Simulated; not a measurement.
**Transmission past a defect: Mo wire along [110], 5 atoms a period, vacancy of one Mo**

Wanted: the relaxed defect and the transmission past it, beside the channels of the perfect wire.

Calculated with an electronic-structure code; DFT PBE, plane waves, PAW; relaxation of a wire's period, in the first sound run; inputs show where later runs differ.

## Step 1: The structure

The cell holds 5 atoms: 5 Mo. Its edges and angles: a = 9.960 Å, b = 9.034 Å, c = 4.469 Å, α = 90.0°, β = 90.0°, γ = 90.0°. Vacuum lies along a and b. The structure's axis is c.

## Step 2: Relaxation of atoms and period

Band widths follow the bond lengths, so the wire is relaxed first. The atoms and the third cell vector are free; the box across stays fixed as vacuum. A Fermi-Dirac smearing is set since the result may be a metal. The pressure printed is a third of the stress's trace over the whole box, vacuum included; only the stress along the axis is relaxed.

File input.yaml:

```yaml
crystal:
  lattice:
    - [9.96, 0.0, 0.0]
    - [0.0, 9.034, 0.0]
    - [0.0, 0.0, 4.4689148571]
  atoms:
    - { symbol: Mo, position: [0.5, 0.376355988, 0.0] }
    - { symbol: Mo, position: [0.658634538, 0.623694646, 0.0] }
    - { symbol: Mo, position: [0.341365462, 0.376355988, 0.5] }
    - { symbol: Mo, position: [0.5, 0.623694646, 0.5] }
    - { symbol: Mo, position: [0.658634538, 0.376355988, 0.5] }
kpoints:
  mp_grid: { grid: [1, 1, 18] }
scf:
  occupations: { method: fermi_dirac, width: 0.05 }
hamiltonian:
  xc: pbe
relax:
  cell: { fix: [a, b, alpha, beta, gamma] }
  max_steps: 60
```

Command:

```sh
$ dft run input.yaml --threads 8 --pin off --max-ram 16384MiB --backend cpu --events-out ev --progress --plain --runs-dir out
```

Numbers of over 12 decimals in the logs are rounded to 6 here.

Log:

```text
Engine: dft, aarch64-unknown-linux-gnu
Pseudopotentials: kind: paw
Pseudopotential: Mo, paw, valence charge 14, recommended cutoff 420 eV (normal), Mo.paw
Functional definition: PBE
  parameter kappa = 0.804
  parameter beta = 0.066725
  exchange = pbe_x(kappa = kappa, mu = beta*pi^2/3)
  correlation = pbe_c(beta = beta)
Crystal: 5 atoms, lattice volume = 402.107 Å³
Basis set: ecut = 420 eV, 7873 PW (Γ), exchange–correlation on 144×128×60 points (8 copies of the dense FFT grid, shifted against one another)
Bands: 42, of which v1, the nominal top of the filled ones, is band 35 counted from 1 (34 counted from 0)
Symmetry: 2 space group operations
Space group: Pm (ITA 6), of the structure as read, at distance tolerance 7.4e-5 Å
k-points: 10 of 18
Non-local potential: Mo, projectors of the file, l = 0: 3, l = 1: 2, l = 2: 2, l = 3: 1
PAW form: soft (Blöchl's): semilocal exchange-correlation on the pseudo side does not see the compensation charge
PAW one-centre angular grid: Mo, 590 points (default); XC on 64 Gauss nodes
Initial density: superposition of atomic densities (neutral atoms: chi_scale 0, normalization atom), corrected by the library's trained network
Initial wavefunctions: pseudopotential atomic-orbital guess
Functional: x = pbe(κ = 0.804, μ = 0.219515), c = pbe(β = 0.066725)
SCF iter   1: F=—  HF=-24764.483619 eV  |F-HF|=—  |Δ(HF+E_count)|=         —  Δρ=9.78e-3  dr2=7.38e-1  ethr=1.77e-3  ⟨swp⟩=7.2  Hψ=1637  notcnv=0
preconditioner: auto → LDOS  [metal: Δε(μ)=0.008 eV  Ē_g=2.231 eV  σ=0.050 eV  W_gap=0.04  n_scr=64 (ndim 8)  ℏωp=10.1 eV  f_vac=0.560  D(μ)=15.08/eV (n_scr^D=120)  β→1.0]
SCF iter   2: F=—  HF=-24764.460442 eV  |F-HF|=—  |Δ(HF+E_count)|=   2.32e-2  Δρ=7.81e-3  dr2=4.22e-1  ethr=1.05e-3  ⟨swp⟩=2.7  Hψ=700  notcnv=0
SCF iter   3: F=—  HF=-24764.438604 eV  |F-HF|=—  |Δ(HF+E_count)|=   2.18e-2  Δρ=3.12e-3  dr2=1.03e-1  ethr=6.03e-4  ⟨swp⟩=2.3  Hψ=667  notcnv=0
SCF iter   4: F=—  HF=-24764.435010 eV  |F-HF|=—  |Δ(HF+E_count)|=   3.59e-3  Δρ=1.19e-3  dr2=1.66e-2  ethr=1.47e-4  ⟨swp⟩=1.7  Hψ=427  notcnv=0
SCF iter   5: F=—  HF=-24764.434229 eV  |F-HF|=—  |Δ(HF+E_count)|=   7.81e-4  Δρ=4.95e-4  dr2=2.57e-3  ethr=2.37e-5  ⟨swp⟩=1.6  Hψ=430  notcnv=0
SCF iter   6: F=—  HF=-24764.434320 eV  |F-HF|=—  |Δ(HF+E_count)|=   9.09e-5  Δρ=2.30e-4  dr2=7.55e-4  ethr=3.67e-6  ⟨swp⟩=2.0  Hψ=522  notcnv=0
SCF iter   7: F=—  HF=-24764.434336 eV  |F-HF|=—  |Δ(HF+E_count)|=   1.59e-5  Δρ=1.11e-4  dr2=1.56e-4  ethr=1.08e-6  ⟨swp⟩=2.0  Hψ=464  notcnv=0
SCF iter   8: F=—  HF=-24764.434338 eV  |F-HF|=—  |Δ(HF+E_count)|=   1.60e-6  Δρ=5.93e-5  dr2=3.50e-5  ethr=2.23e-7  ⟨swp⟩=1.5  Hψ=451  notcnv=0
SCF iter   9: F=—  HF=-24764.434609 eV  |F-HF|=—  |Δ(HF+E_count)|=   2.72e-4  Δρ=3.36e-5  dr2=1.57e-5  ethr=5.00e-8  ⟨swp⟩=1.9  Hψ=445  notcnv=0
SCF iter  10: F=—  HF=-24764.434609 eV  |F-HF|=—  |Δ(HF+E_count)|=   3.29e-7  Δρ=1.37e-5  dr2=2.03e-6  ethr=2.24e-8  ⟨swp⟩=1.6  Hψ=428  notcnv=0
SCF iter  11: F=—  HF=-24764.434609 eV  |F-HF|=—  |Δ(HF+E_count)|=   2.06e-7  Δρ=6.29e-6  dr2=4.27e-7  ethr=2.89e-9  ⟨swp⟩=2.0  Hψ=506  notcnv=0
SCF iter  12: F=-24764.434609 eV  HF=-24764.434609 eV  |F-HF|=6.50e-9  |Δ(HF+E_count)|=   5.25e-8  Δρ=1.81e-6  dr2=2.24e-8  ethr=1.43e-10  ⟨swp⟩=4.0  Hψ=1548  notcnv=0
SCF 1 converged in 12 iterations: F = -24764.434609 eV  dr2 = 2.24e-8
  greatest PAW one-centre occupation: 0.998 electrons in one spin orbital (limit 2), on the Mo atom at site 1 (counted from 0), in its partial waves of l = 0
relax step   1: F+E_penalty+E_count = -24764.43460936 eV  Δ(F+E_penalty+E_count) = +0.000e0 eV  max|allowed force component| = 3.905e0 eV/Å  Δτ_max = 0.0000 Å  P = -7.118 GPa  Ω = 402.107 Å³  fix = [a, b, alpha, beta, gamma]  reactions: a -6.095, b -5.624 GPa; gamma +1.006 GPa/rad  (12 SCF iters, dr2 threshold 1.00e-7 eV, accepted)
Crystal: 5 atoms, lattice volume = 393.326 Å³
Basis set: ecut = 420 eV, 7709 PW (Γ), exchange–correlation on 144×128×60 points (8 copies of the dense FFT grid, shifted against one another)
Initial density: handed on by an earlier stage of this run
Initial wavefunctions: those handed on with the density
SCF iter   1: F=—  HF=-24767.276493 eV  |F-HF|=—  |Δ(HF+E_count)|=         —  Δρ=1.96e-2  dr2=2.58e0  ethr=3.10e-3  ⟨swp⟩=11.1  Hψ=2118  notcnv=0
preconditioner: auto → LDOS  [metal: Δε(μ)=0.011 eV  Ē_g=2.916 eV  σ=0.050 eV  W_gap=0.05  n_scr=64 (ndim 8)  ℏωp=10.3 eV  f_vac=0.593  D(μ)=12.37/eV (n_scr^D=94)  β→1.0]
SCF iter   2: F=—  HF=-24767.299283 eV  |F-HF|=—  |Δ(HF+E_count)|=   2.28e-2  Δρ=1.62e-2  dr2=2.59e0  ethr=3.10e-3  ⟨swp⟩=3.2  Hψ=758  notcnv=0
SCF iter   3: F=—  HF=-24767.075186 eV  |F-HF|=—  |Δ(HF+E_count)|=   2.24e-1  Δρ=4.60e-3  dr2=2.05e-1  ethr=3.10e-3  ⟨swp⟩=2.4  Hψ=694  notcnv=0
SCF iter   4: F=—  HF=-24767.066772 eV  |F-HF|=—  |Δ(HF+E_count)|=   8.41e-3  Δρ=1.93e-3  dr2=4.07e-2  ethr=2.92e-4  ⟨swp⟩=2.4  Hψ=544  notcnv=0
SCF iter   5: F=—  HF=-24767.066597 eV  |F-HF|=—  |Δ(HF+E_count)|=   1.76e-4  Δρ=7.65e-4  dr2=5.01e-3  ethr=5.81e-5  ⟨swp⟩=2.4  Hψ=543  notcnv=0
SCF iter   6: F=—  HF=-24767.066703 eV  |F-HF|=—  |Δ(HF+E_count)|=   1.07e-4  Δρ=3.09e-4  dr2=9.74e-4  ethr=7.16e-6  ⟨swp⟩=2.1  Hψ=547  notcnv=0
SCF iter   7: F=—  HF=-24767.066720 eV  |F-HF|=—  |Δ(HF+E_count)|=   1.69e-5  Δρ=8.54e-5  dr2=5.87e-5  ethr=1.39e-6  ⟨swp⟩=2.0  Hψ=527  notcnv=0
SCF iter   8: F=—  HF=-24767.066982 eV  |F-HF|=—  |Δ(HF+E_count)|=   2.62e-4  Δρ=4.30e-5  dr2=1.50e-5  ethr=8.38e-8  ⟨swp⟩=2.0  Hψ=569  notcnv=0
SCF iter   9: F=—  HF=-24767.066984 eV  |F-HF|=—  |Δ(HF+E_count)|=   1.99e-6  Δρ=1.94e-5  dr2=3.69e-6  ethr=2.15e-8  ⟨swp⟩=2.0  Hψ=577  notcnv=0
SCF iter  10: F=-24767.066984 eV  HF=-24767.066984 eV  |F-HF|=2.01e-7  |Δ(HF+E_count)|=   2.25e-7  Δρ=7.99e-6  dr2=4.67e-7  ethr=7.14e-10  ⟨swp⟩=4.0  Hψ=1724  notcnv=0
SCF 2 converged in 10 iterations: F = -24767.066984 eV  dr2 = 4.67e-7
  greatest PAW one-centre occupation: 0.999 electrons in one spin orbital (limit 2), on the Mo atom at site 1 (counted from 0), in its partial waves of l = 0
relax step   2: F+E_penalty+E_count = -24767.06698403 eV  Δ(F+E_penalty+E_count) = -2.632e0 eV  max|allowed force component| = 1.575e0 eV/Å  Δτ_max = 0.1950 Å  P = -2.490 GPa  Ω = 393.326 Å³  energy of the carried Pulay correction = +3.950e-4 eV  fix = [a, b, alpha, beta, gamma]  reactions: a -1.447, b -2.020 GPa; gamma +0.564 GPa/rad  (10 SCF iters, dr2 threshold 5.00e-7 eV, accepted)
Crystal: 5 atoms, lattice volume = 384.024 Å³
Basis set: ecut = 420 eV, 7481 PW (Γ), exchange–correlation on 144×128×60 points (8 copies of the dense FFT grid, shifted against one another)
[...]
relax step  36: F+E_penalty+E_count = -24767.88440090 eV  Δ(F+E_penalty+E_count) = -5.969e-4 eV  max|allowed force component| = 3.217e-2 eV/Å  Δτ_max = 0.0430 Å  P = -0.027 GPa  Ω = 369.726 Å³  energy of the carried Pulay correction = +1.501e-3 eV  fix = [a, b, alpha, beta, gamma]  reactions: a +0.072, b -0.175 GPa; gamma +0.010 GPa/rad  (9 SCF iters, dr2 threshold 2.14e-7 eV, accepted)
relax step  37: F+E_penalty+E_count = -24767.88412921 eV  Δ(F+E_penalty+E_count) = +2.717e-4 eV  max|allowed force component| = 1.030e-1 eV/Å  Δτ_max = 0.0726 Å  P = -0.165 GPa  Ω = 369.872 Å³  energy of the carried Pulay correction = +1.494e-3 eV  fix = [a, b, alpha, beta, gamma]  (10 SCF iters, dr2 threshold 6.47e-8 eV, rejected (line search))
relax step  38: F+E_penalty+E_count = -24767.88464449 eV  Δ(F+E_penalty+E_count) = -2.436e-4 eV  max|allowed force component| = 1.745e-2 eV/Å  Δτ_max = 0.0331 Å  P = -0.040 GPa  Ω = 369.843 Å³  energy of the carried Pulay correction = +1.496e-3 eV  fix = [a, b, alpha, beta, gamma]  reactions: a +0.069, b -0.184 GPa; gamma +0.014 GPa/rad  (14 SCF iters, accepted)
relax step  39: F+E_penalty+E_count = -24767.88464028 eV  Δ(F+E_penalty+E_count) = +4.203e-6 eV  max|allowed force component| = 3.828e-2 eV/Å  Δτ_max = 0.0506 Å  P = -0.089 GPa  Ω = 369.776 Å³  energy of the carried Pulay correction = +1.499e-3 eV  fix = [a, b, alpha, beta, gamma]  (11 SCF iters, dr2 threshold 1.90e-8 eV, rejected (line search))
relax step  40: F+E_penalty+E_count = -24767.88474583 eV  Δ(F+E_penalty+E_count) = -1.013e-4 eV  max|allowed force component| = 8.764e-3 eV/Å  Δτ_max = 0.0247 Å  P = -0.045 GPa  Ω = 369.776 Å³  energy of the carried Pulay correction = +1.499e-3 eV  fix = [a, b, alpha, beta, gamma]  reactions: a +0.062, b -0.183 GPa; gamma +0.008 GPa/rad  (13 SCF iters, accepted)
relax step  41: F+E_penalty+E_count = -24767.88477087 eV  Δ(F+E_penalty+E_count) = -2.504e-5 eV  max|allowed force component| = 1.379e-2 eV/Å  Δτ_max = 0.0197 Å  P = -0.049 GPa  Ω = 369.692 Å³  energy of the carried Pulay correction = +1.503e-3 eV  fix = [a, b, alpha, beta, gamma]  reactions: a +0.050, b -0.181 GPa; gamma +0.001 GPa/rad  (13 SCF iters, accepted)
relax step  42: F+E_penalty+E_count = -24767.88476373 eV  Δ(F+E_penalty+E_count) = +7.132e-6 eV  max|allowed force component| = 1.134e-2 eV/Å  Δτ_max = 0.0097 Å  P = -0.051 GPa  Ω = 369.655 Å³  energy of the carried Pulay correction = +1.505e-3 eV  fix = [a, b, alpha, beta, gamma]  (9 SCF iters, dr2 threshold 1.19e-8 eV, rejected (line search))
relax step  43: F+E_penalty+E_count = -24767.88478409 eV  Δ(F+E_penalty+E_count) = -1.323e-5 eV  max|allowed force component| = 3.710e-3 eV/Å  Δτ_max = 0.0008 Å  P = -0.035 GPa  Ω = 369.637 Å³  energy of the carried Pulay correction = +1.506e-3 eV  fix = [a, b, alpha, beta, gamma]  reactions: a +0.067, b -0.173 GPa; gamma +0.005 GPa/rad  (12 SCF iters, accepted)
Initial wavefunctions: pseudopotential atomic-orbital guess (no wavefunctions were taken with the density)
iter 1 solved again at ethr=1.40e-6 eV; its pass at ethr=3.10e-3 eV (dr2=9.82e-4 eV) is discarded
SCF iter   1: F=—  HF=-24767.882717 eV  |F-HF|=—  |Δ(HF+E_count)|=         —  Δρ=9.58e-5  dr2=4.48e-6  ethr=1.40e-6  ⟨swp⟩=4.3  Hψ=2949  notcnv=0
eigensolver tolerance schedule: the retry pair's looser diagonalisation over-reported the residual by 218.32 of it (diagonalisation noise at 0.11 of the residual, at the tolerance the schedule requests for it); recorded, not acted on — ethr = c·dr2/N_el stays at c = 1.0e-1
preconditioner: auto → LDOS  [metal: Δε(μ)=0.023 eV  Ē_g=3.148 eV  σ=0.050 eV  W_gap=0.11  n_scr=56 (ndim 8)  ℏωp=10.6 eV  f_vac=0.588  D(μ)=9.65/eV (n_scr^D=74)  β→1.0]
SCF iter   2: F=—  HF=-24767.883109 eV  |F-HF|=—  |Δ(HF+E_count)|=   3.91e-4  Δρ=1.57e-5  dr2=8.86e-7  ethr=6.40e-9  ⟨swp⟩=2.5  Hψ=793  notcnv=0
SCF iter   3: F=—  HF=-24767.883109 eV  |F-HF|=—  |Δ(HF+E_count)|=   1.75e-7  Δρ=7.00e-6  dr2=3.93e-7  ethr=1.27e-9  ⟨swp⟩=2.1  Hψ=752  notcnv=0
SCF iter   4: F=—  HF=-24767.883109 eV  |F-HF|=—  |Δ(HF+E_count)|=   6.88e-8  Δρ=2.09e-6  dr2=1.67e-8  ethr=5.62e-10  ⟨swp⟩=2.0  Hψ=571  notcnv=0
SCF iter   5: F=—  HF=-24767.883109 eV  |F-HF|=—  |Δ(HF+E_count)|=   4.92e-9  Δρ=4.81e-7  dr2=9.44e-10  ethr=2.38e-11  ⟨swp⟩=3.0  Hψ=916  notcnv=0
SCF iter   6: F=—  HF=-24767.883109 eV  |F-HF|=—  |Δ(HF+E_count)|=  2.18e-11  Δρ=2.97e-7  dr2=7.77e-10  ethr=1.35e-12  ⟨swp⟩=3.0  Hψ=939  notcnv=0
SCF iter   7: F=—  HF=-24767.883109 eV  |F-HF|=—  |Δ(HF+E_count)|=  5.46e-11  Δρ=9.70e-8  dr2=1.05e-10  ethr=1.11e-12  ⟨swp⟩=2.1  Hψ=574  notcnv=0
SCF iter   8: F=-24767.883109 eV  HF=-24767.883109 eV  |F-HF|=1.82e-11  |Δ(HF+E_count)|=  1.09e-11  Δρ=4.84e-8  dr2=2.30e-11  ethr=1.00e-12  ⟨swp⟩=4.2  Hψ=1301  notcnv=0
SCF 44 converged in 8 iterations: F = -24767.883109 eV  dr2 = 2.30e-11
relax step  44: F+E_penalty+E_count = -24767.88310860 eV  Δ(F+E_penalty+E_count) = +1.675e-3 eV  max|allowed force component| = 4.117e-3 eV/Å  Δτ_max = 0.0000 Å  P = -0.033 GPa  Ω = 369.637 Å³  fix = [a, b, alpha, beta, gamma]  reactions: a +0.070, b -0.170 GPa; gamma +0.006 GPa/rad  stress off target by 1.20e-3 GPa on what of the cell is left free  SCF on the basis re-selected at this cell (its energy is not comparable with the rows above)  (8 SCF iters)
basis re-selected at this cell: Δ(F+E_penalty+E_count) = +1.675e-3 eV, ΔP = +0.002 GPa vs the last step (what re-selecting the basis moved, of the pressure what is left beyond the Pulay correction that the steps carried, after the strain that the cell walked since its last selection, with what the two solves' SCF thresholds leave and, on support functions, any second-order correction that the steps lacked; it is no m [...]
SCF converged after 8 iterations
Free energy (F): -24767.883109 eV
Harris-Foulkes:  -24767.883109 eV  (|F-HF|=1.82e-11)
Internal energy: -24767.808001 eV  (E = F + TS)
E sigma→0 (E₀):  -24767.845555 eV
Entropy (-TS):   -0.075107 eV (-15.021 meV/atom)
Fermi energy:    1.692559 eV
--- Per-component energies (eV) ---
  E_band       = -1603.871601
  E_kinetic    = 2205.298083
  E_local      = -21392.965749  (includes V_loc(G=0)·N_el)
  E_nonlocal   = 732.060053
  E_hartree    = 9355.252791
  E_xc         = -906.996393
  E_vxc        = -1130.563295  (∫ρ·V_xc dr)
  E_paw        = -16012.142925  (= ΣΔE_a)
  E_vpaw       = -728.206498  (= ΣTr[D̂ρ^β])
  E_aug_tail   = 0.000222  (compensation charges beyond the density's cutoff)
  E_ewald      = 1251.685916
  E_smearing   = -0.075107  (= −TS)
  E_closure    = 0.000000  (closes the sum)
  Σ components = -24767.883109   (vs F -24767.883109, Δ=0.00e0)
--- Forces (eV/Å), atoms counted from 1 ---
  atom   1  Mo    -0.00204492    -0.00069195    -0.00000000
  atom   2  Mo     0.00381705    -0.00193796    -0.00000000
  atom   3  Mo    -0.00183580    -0.00078664    -0.00000000
  atom   4  Mo     0.00132663     0.00411810     0.00000000
  atom   5  Mo    -0.00126164    -0.00069638    -0.00000000
  max |Σ_I F_I| component: 5.17e-6 eV/Å
--- Stress (GPa, compression-positive) ---
        0.070339      -0.005642      -0.000000
       -0.005642      -0.170286      -0.000000
       -0.000000      -0.000000       0.001201
  P = ⅓ Tr σ = -0.0329 GPa (-0.329 kbar)
--- Relaxed structure (43 steps of the walk, 35 accepted, 1 SCFs on fresh bases) ---
  F+E_penalty+E_count = -24767.88310860 eV   max|allowed force component| = 4.117e-3 eV/Å   (the final SCF, on the basis selected at the relaxed cell)
  cell:  # Å, volume = 369.6369 Å³
    - [9.96, 0, 0]
    - [0, 9.034, 0]
    - [0, 0, 4.108052]
  atoms:
    - { symbol: Mo, position: [0.443850, 0.437848, 1.3893708936929374e-17] }
    - { symbol: Mo, position: [0.686572, 0.450192, -6.912804582857748e-18] }
    - { symbol: Mo, position: [0.361330, 0.559426, 0.5] }
    - { symbol: Mo, position: [0.591631, 0.599849, 0.5] }
    - { symbol: Mo, position: [0.575251, 0.329142, 0.5] }
```

Run time: 1.8 min. Hardware: 8 threads of Arm Neoverse V1, shared host; peak memory 0.94 GiB; 14 min of CPU time.

The steps of the relaxation (22 of 44):

```
step  energy less that of the first step (eV)  largest force component (eV/Å)  pressure (GPa)  volume (Å³)
   1                                   0.0000                          3.9047           -7.12       402.11
   3                                  -3.0797                          2.0391            1.33       384.02
   5                                  -3.3723                          0.3776           -0.04       364.85
   7                                  -3.3879                          0.0934            0.13       368.34
   9                                  -3.3919                          0.0785           -0.02       373.41
  11                                  -3.3925                          0.0202            0.05       373.08
  13                                  -3.3953                          0.0275            0.04       373.11
  15                                  -3.3961                          0.3029           -0.32       372.92
  17                                  -3.4033                          0.1025           -0.02       371.52
  19                                  -3.4070                          0.3734            0.46       366.12
  21                                  -3.4077                          0.2766           -0.20       369.01
  24                                  -3.4173                          0.5970           -0.79       374.97
  26                                  -3.4389                          0.0470           -0.06       371.85
  28                                  -3.4418                          0.0490            0.00       370.80
  30                                  -3.4442                          0.1977           -0.24       368.99
  32                                  -3.4433                          0.2100            0.02       370.13
  34                                  -3.4483                          0.0938           -0.14       369.76
  36                                  -3.4498                          0.0322           -0.03       369.73
  38                                  -3.4500                          0.0175           -0.04       369.84
  40                                  -3.4501                          0.0088           -0.04       369.78
  42                                  -3.4502                          0.0113           -0.05       369.66
 44*                                  -3.4485                          0.0041           -0.03       369.64
```

Relaxation steps marked * repeat the geometry before them on a plane-wave basis chosen anew for their cell, so energy and pressure can jump there. Other such steps can lie between the rows shown. Relaxation steps 15, 20, 24, 27, 32, 37, 39, 42 were tried and not accepted.

Forces are held to the 2 operations that the run works with; a distortion that breaks them can't arise in this run.

```
cell as run  before  after  change
      c (Å)   4.469  4.108  -8.1 %
```

The atoms that moved most (Å, along periodic axes as changes of fractional coordinates times the final cell, across vacuum about the mean position):

```
atom      dx      dy     dz  length
 Mo3   0.199   1.654  0.000   1.666
 Mo2   0.278  -1.567  0.000   1.592
 Mo4   0.913  -0.215  0.000   0.938
 Mo5  -0.830  -0.427  0.000   0.934
 Mo1  -0.559   0.556  0.000   0.788
```

The relaxed structure:

```cif
data_structure
_symmetry_space_group_name_H-M 'P 1'
_symmetry_Int_Tables_number 1
_cell_length_a 9.9600
_cell_length_b 9.0340
_cell_length_c 4.1081
_cell_angle_alpha 90.000
_cell_angle_beta 90.000
_cell_angle_gamma 90.000
_cell_volume 369.64
loop_
_atom_site_label
_atom_site_type_symbol
_atom_site_fract_x
_atom_site_fract_y
_atom_site_fract_z
_atom_site_occupancy
Mo1 Mo 0.44385 0.43785 0.00000 1
Mo2 Mo 0.68657 0.45019 0.00000 1
Mo3 Mo 0.36133 0.55943 0.50000 1
Mo4 Mo 0.59163 0.59985 0.50000 1
Mo5 Mo 0.57525 0.32914 0.50000 1
```

Numbers from this step:

```
energy at zero smearing    : -24767.8456 eV
cell length along the wire : 4.108 Å
```

The cell's length comes to 4.108 Å with spin left out.

(Continued in part 2 of 5.)

[Logs are printed without paths, hosts, clocks, repeated set-up lines and the standing remarks that a program may print on its own settings, such as how far it seeks lower states.]

[Hosts, paths, dates, database ids (printed as entryN), source tags and the programs' standing remarks are cut or masked in the printed files.]
